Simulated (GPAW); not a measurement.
# Core-hole calculation of the O K edge in HfO2 (P2_1/c)

What does one-electron theory with a core hole give for the O K edge of HfO2 (P2_1/c)?

Method: X-ray absorption from dipole matrix elements to empty bands, plane-wave PAW PBE, without spin-orbit coupling, in GPAW 26.7.0.

### Step 1. Set-up

It takes space group P2_1/c (No. 14, monoclinic). The conventional cell has a = 5.118 Å, b = 5.186 Å, c = 5.284 Å, α = 90.00°, β = 99.35°, γ = 90.00°. Hf has 7 O at 2.03 to 2.25 Å nearest. Nearest to O lie 3 Hf at 2.03 to 2.12 Å. Nearest to O lie 4 Hf at 2.14 to 2.25 Å. Farther neighbours and most contacts between anions are not listed.

Coordinates:

```cif
data_structure
_symmetry_space_group_name_H-M 'P2_1/c'
_symmetry_Int_Tables_number 14
_cell_length_a 5.1180
_cell_length_b 5.1857
_cell_length_c 5.2841
_cell_angle_alpha 90.000
_cell_angle_beta 99.352
_cell_angle_gamma 90.000
_cell_volume 138.38
loop_
_atom_site_label
_atom_site_type_symbol
_atom_site_symmetry_multiplicity
_atom_site_Wyckoff_symbol
_atom_site_fract_x
_atom_site_fract_y
_atom_site_fract_z
_atom_site_occupancy
Hf1 Hf 4 e 0.27550 0.46030 0.70800 1
O1 O 4 e 0.07420 0.16840 0.84670 1
O2 O 4 e 0.44870 0.74190 0.98010 1
```

### Step 2. Ground state of the crystal

A plain self-consistent run shows whether there is a gap, which decides the set-up of the core-hole run.

The input, scf.py:

```python
import numpy as np
from ase import Atoms
from ase.parallel import parprint, paropen
from gpaw import GPAW, PW, FermiDirac, Mixer, MixerDif, setup_paths
from gpaw.test import gen
setup_paths.insert(0, '.')
gen('O', name='nch1s', xcname='PBE', corehole=(1, 0, 0), write_xml=True)
from gpaw.mpi import world
world.barrier()

atoms = Atoms('Hf4O8',
    cell=[[5.118, 0, 0],
     [0, 5.1857, 0],
     [-0.85866306, 0, 5.21386714]],
    scaled_positions=[[0.2755, 0.4603, 0.708],
     [0.7245, 0.9603, 0.792],
     [0.7245, 0.5397, 0.292],
     [0.2755, 0.0397, 0.208],
     [0.0742, 0.1684, 0.8467],
     [0.9258, 0.6684, 0.6533],
     [0.9258, 0.8316, 0.1533],
     [0.0742, 0.3316, 0.3467],
     [0.4487, 0.7419, 0.9801],
     [0.5513, 0.2419, 0.5199],
     [0.5513, 0.2581, 0.0199],
     [0.4487, 0.7581, 0.4801]],
    pbc=True)
atoms.calc = calc = GPAW(legacy_gpaw=True, mode=PW(500, force_complex_dtype=True), xc='PBE', setups={4: 'nch1s'},
    kpts={'size': (4, 4, 4), 'gamma': True}, occupations=FermiDirac(0.05),
    charge=0, mixer=Mixer(0.1, 5, 50), maxiter=150,
    convergence={'density': 0.0001, 'eigenstates': 1e-6}, txt='scf.txt')
energy = atoms.get_potential_energy() + calc.get_reference_energy()
ef = calc.get_fermi_level()
out = dict(energy=energy, fermi=ef, forces=atoms.get_forces().tolist())
parprint(f'all-electron energy {energy:.4f} eV, Fermi level {ef:.4f} eV')
ev = np.array([[calc.get_eigenvalues(k, s) for k in range(len(calc.get_ibz_k_points()))] for s in range(calc.get_number_of_spins())])
out['homo'], out['lumo'], out['counts'] = ev[ev < ef].max(), ev[ev > ef].min(), sorted(set((ev < ef).sum((0, 2)).tolist()))
out['filled'] = (ev[:, 0] < ef).sum(1).tolist()
import json
with paropen('out.json', 'w') as f:
    json.dump(out, f)
```

Command:

```console
> OMP_NUM_THREADS=1 mpirun -n 4 gpaw python scf.py
```

Numbers of over 12 decimals in the logs are rounded to 6 here.

The log of the run:

```text
Input parameters:
  convergence: {density: 0.0001,
                eigenstates: 1e-06}
  kpts: {gamma: True,
         size: (4, 4, 4)}
  maxiter: 150
  mixer: {backend: pulay,
          beta: 0.1,
          method: separate,
          nmaxold: 5,
          weight: 50}
  mode: {ecut: 500.0,
         force_complex_dtype: True,
         name: pw}
  occupations: {fixmagmom: False,
                name: fermi-dirac,
                width: 0.05}
  setups: {4: nch1s}
  xc: PBE

Initialize ...

[... PAW data sets ...]

Reference energy: -1655871.279625  # eV

Spin-paired calculation

[... convergence settings ...]
Symmetries present (total): 1
  [... symmetry matrices ...]

64 k-points: 4 x 4 x 4 Monkhorst-Pack grid + [1/8,1/8,1/8]
36 k-points in the irreducible part of the Brillouin zone
       k-points in crystal coordinates                weights
   0:     0.00000000    0.00000000    0.00000000          1/64
   1:     0.00000000    0.00000000    0.25000000          2/64
   2:     0.00000000    0.00000000    0.50000000          1/64
   3:     0.00000000    0.25000000   -0.25000000          2/64
   4:     0.00000000    0.25000000    0.00000000          2/64
   5:     0.00000000    0.25000000    0.25000000          2/64
   6:     0.00000000    0.25000000    0.50000000          2/64
   7:     0.00000000    0.50000000    0.00000000          1/64
   8:     0.00000000    0.50000000    0.25000000          2/64
   9:     0.00000000    0.50000000    0.50000000          1/64
          ...
  35:     0.50000000    0.50000000    0.50000000          1/64

Wave functions: Plane wave expansion
  Cutoff energy: 500.000 eV
  Number of coefficients (min, max): 3490, 3541
  Pulay-stress correction: 0.000000 eV/Ang^3 (de/decut=0.000000)
  Using FFTW library
  Wavefunction extrapolation:
    Improved wavefunction reuse through dual PAW basis

Occupation numbers: Fermi-Dirac:
  width: 0.0500  # eV

Eigensolver
   Davidson(niter=2)

Densities:
  Coarse grid: 27*27*28 grid
  Fine grid: 54*54*56 grid
  Total Charge: 0.000000

Density mixing:
  Method: separate
  Backend: pulay
  Linear mixing parameter: 0.1
  old densities: 5
  Width of damping distribution: 1.1
  Damping of long wavelength oscillations: 50

[... Hamiltonian set-up ...]
Number of atoms: 12
Number of atomic orbitals: 84
Number of bands in calculation: 62
Number of valence electrons: 96
Bands to converge: occupied

... initialized

Initializing position-dependent things.

Density initialized from atomic densities
Creating initial wave functions:
  62 bands from LCAO basis set

              O
                  Hf

       O   Hf  O    O

         O    O   Hf  O

           Hf
               O

Atomic positions and initial magnetic moments

Positions:
   0 Hf     0.802076    2.386978    3.691418    ( 0.0000,  0.0000,  0.0000)
   1 Hf     3.027930    4.979828    4.129383    ( 0.0000,  0.0000,  0.0000)
   2 Hf     3.457261    2.798722    1.522449    ( 0.0000,  0.0000,  0.0000)
   3 Hf     1.231407    0.205872    1.084484    ( 0.0000,  0.0000,  0.0000)
   4 O     -0.347274    0.873272    4.414581    ( 0.0000,  0.0000,  0.0000)
   5 O      4.177280    3.466122    3.406219    ( 0.0000,  0.0000,  0.0000)
   6 O      4.606611    4.312428    0.799286    ( 0.0000,  0.0000,  0.0000)
   7 O      0.082057    1.719578    1.807648    ( 0.0000,  0.0000,  0.0000)
   8 O      1.454871    3.847271    5.110111    ( 0.0000,  0.0000,  0.0000)
   9 O      2.375134    1.254421    2.710690    ( 0.0000,  0.0000,  0.0000)
  10 O      2.804466    1.338429    0.103756    ( 0.0000,  0.0000,  0.0000)
  11 O      1.884202    3.931279    2.503178    ( 0.0000,  0.0000,  0.0000)

Unit cell:
           periodic     x           y           z      points  spacing
  1. axis:    yes    5.118000    0.000000    0.000000    27     0.1870
  2. axis:    yes    0.000000    5.185700    0.000000    27     0.1921
  3. axis:    yes   -0.858663    0.000000    5.213867    28     0.1862

  Lengths:   5.118000   5.185700   5.284100
  Angles:   90.000000  99.352000  90.000000

Effective grid spacing dv^(1/3) = 0.1893

iter:   1  -124.415030
iter:   2  -116.914132   -0.63  -0.88
iter:   3  -109.660209   +0.19  -0.98
iter:   4  -110.141947   -1.20  -1.37
iter:   5  -110.015350   -1.40  -1.42
iter:   6  -110.087601   -0.98  -1.99
iter:   7  -110.105764   -1.87  -2.07
iter:   8  -109.974387   -2.32  -2.03
iter:   9  -109.983292   -3.63  -2.41
iter:  10  -109.976632c  -3.20  -2.37
iter:  11  -109.962235c  -2.28  -2.43
iter:  12  -109.962884c  -3.43  -2.95
iter:  13  -109.966209c  -3.74  -2.81
iter:  14  -109.960547c  -3.10  -2.66
iter:  15  -109.960566c  -3.97  -3.20
iter:  16  -109.960395c  -4.46  -3.28
iter:  17  -109.962512c  -3.39  -3.30
iter:  18  -109.960809c  -4.79  -2.92
iter:  19  -109.960456c  -3.76  -3.21
iter:  20  -109.960380c  -5.19  -3.62
iter:  21  -109.960380c  -6.26c -4.36c

Converged after 21 iterations.

Dipole moment: (-0.000000, -0.000000, 0.000000) |e|*Ang

Energy contributions relative to reference atoms: (reference = -1655871.279625)

Kinetic:       +101.871490
Potential:     -112.130907
External:        +0.000000
XC:             -99.393568
Entropy (-ST):   -0.000000
Local:           -0.307395
SIC:             +0.000000
--------------------------
Free energy:   -109.960380
Extrapolated:  -109.960380

Showing only first 2 kpts
 Kpt  Band  Eigenvalues  Occupancy
  0    46      6.84008    2.00000
  0    47      7.00590    2.00000
  0    48     11.54936    0.00000
  0    49     12.10330    0.00000

  1    46      6.65809    2.00000
  1    47      6.79350    2.00000
  1    48     11.63905    0.00000
  1    49     11.98947    0.00000

Fermi level: 8.48095

Gap: 4.115 eV
Transition (v -> c):
  (s=0, k=0, n=47, [0.00, 0.00, 0.00]) -> (s=0, k=26, n=48, [0.50, 0.00, 0.00])
Direct/indirect transitions are different
Direct gap: 4.200 eV
Transition at: (s=0, k=26, n=47, [0.50, 0.00, 0.00])

Forces in eV/Ang:
  0 Hf    0.31456    0.04538    0.06088
  1 Hf   -0.31416    0.04461   -0.06014
  2 Hf   -0.31456   -0.04538   -0.06088
  3 Hf    0.31416   -0.04461    0.06014
  4 O    -0.40843   -0.19757   -0.13219
  5 O     0.40879   -0.21185    0.13160
  6 O     0.40843    0.19757    0.13219
  7 O    -0.40879    0.21185   -0.13160
  8 O    -0.15563    0.03013   -0.03817
  9 O     0.15373    0.03868    0.03718
 10 O     0.15563   -0.03013    0.03817
 11 O    -0.15373   -0.03868   -0.03718
Scalar-relativistic atomic PBE calculation for O (Oxygen, Z=8)
Core hole in 1s state (1s occupation: 2.0)
300 radial gridpoints.
|------------------------------------------------|
|------------------------------------------------|
[... the atom generator's iteration count ...]

Energy contributions:
-------------------------
Kinetic:      +74.889487
XC:            -8.275248
Potential:   -141.614183
-------------------------
Total:        -74.999944

state      eigenvalue         ekin         rmax
-----------------------------------------------
1s^2.0 :   -18.913699    29.145489        0.129
2s^2.0 :    -0.880545     3.220963        0.871
2p^4.0 :    -0.331818     2.539146        0.819
-----------------------------------------------
(units: Bohr and Hartree)

Generating PAW setup
Kinetic energy of the core from tauc = 58.337696
Cutoffs:
rc(s)=1.300
rc(p)=1.130
rc(d)=1.170
rc(vbar)=1.300
rc(comp)=1.260
rc(nct)=1.300

Kinetic energy of the core states: 58.290978
Charge: 0.0
Core electrons: 2.0
Valence electrons: 6.0
Pseudo-core charge: 0.000736
Shape function alpha=6.299
Pseudo-electron charge 5.680117
state    eigenvalue         norm
--------------------------------
2s(2) :    -0.880545     1.081993
*s    :     0.119455
2p(4) :    -0.331818     0.878848
*p    :     0.668182
*d    :     0.000000
--------------------------------

Diagonalizing with gridspacing h=0.050

state   all-electron     PAW
-------------------------------
2s:      -0.880545    -0.881653
2p:      -0.331818    -0.335594
*d:                    0.049820
*f:                    0.077145
-------------------------------
all-electron energy -1655981.2400 eV, Fermi level 8.4810 eV
```

It took 38 s on 4 MPI ranks of Intel Xeon 6975P-C (Granite Rapids), shared host; peak memory 0.3 GiB; 2.5 min of CPU time.

The mesh shows a gap of 4.12 eV, so the hole is first treated in a charged cell, without the excited electron.

### Step 3. Reference energy of the cell

The photon energy needs a difference of total energies, so the cell and mesh of the coming hole run are first run without a hole.

Edit scf.py of step 2 so:

```diff
@@ -28,3 +28,3 @@
 atoms.calc = calc = GPAW(legacy_gpaw=True, mode=PW(500, force_complex_dtype=True), xc='PBE', setups={4: 'nch1s'},
-    kpts={'size': (4, 4, 4), 'gamma': True}, occupations=FermiDirac(0.05),
+    kpts={'size': (3, 3, 3), 'gamma': True}, occupations=FermiDirac(0.02),
     charge=0, mixer=Mixer(0.1, 5, 50), maxiter=150,
```

The log of the run:

```text
Input parameters:
  convergence: {density: 0.0001,
                eigenstates: 1e-06}
  kpts: {gamma: True,
         size: (3, 3, 3)}
  maxiter: 150
  mixer: {backend: pulay,
          beta: 0.1,
          method: separate,
          nmaxold: 5,
          weight: 50}
  mode: {ecut: 500.0,
         force_complex_dtype: True,
         name: pw}
  occupations: {fixmagmom: False,
                name: fermi-dirac,
[...]
2s(2) :    -0.880545     1.081993
*s    :     0.119455
2p(4) :    -0.331818     0.878848
*p    :     0.668182
*d    :     0.000000
--------------------------------

Diagonalizing with gridspacing h=0.050

state   all-electron     PAW
-------------------------------
2s:      -0.880545    -0.881653
2p:      -0.331818    -0.335594
*d:                    0.049820
*f:                    0.077145
-------------------------------
all-electron energy -1655981.2473 eV, Fermi level 7.7457 eV
[key lines of the parts left out:]
Converged after 20 iterations.
Dipole moment: (-0.000000, -0.000000, 0.000000) |e|*Ang
Free energy:   -109.967693
Fermi level: 7.74573
```

It took 19 s on 4 MPI ranks; peak memory 0.27 GiB; 75 s of CPU time.

Reference energy: -1655981.247 eV with the cores included.

(Part 1 of 3 ends here.)

[Banner, clock and machine lines of the logs are left out without a mark of their own.]

[Logs are printed without paths, hosts, clocks, repeated set-up lines and the standing remarks that a program may print on its own settings, such as how far it seeks lower states.]

[Hosts, paths, dates, database ids (printed as entryN), source tags and the programs' standing remarks are cut or masked in the printed files.]

[Lists of maxima count a maximum above −3 eV only where it reaches 4 % of the highest in the window and stands out from its surroundings by 2 % of it (1.5 % where it reaches 55 %); shoulders and weaker maxima are passed over, and of the rest the first, up to two pre-edge ones and the few strongest are named.]
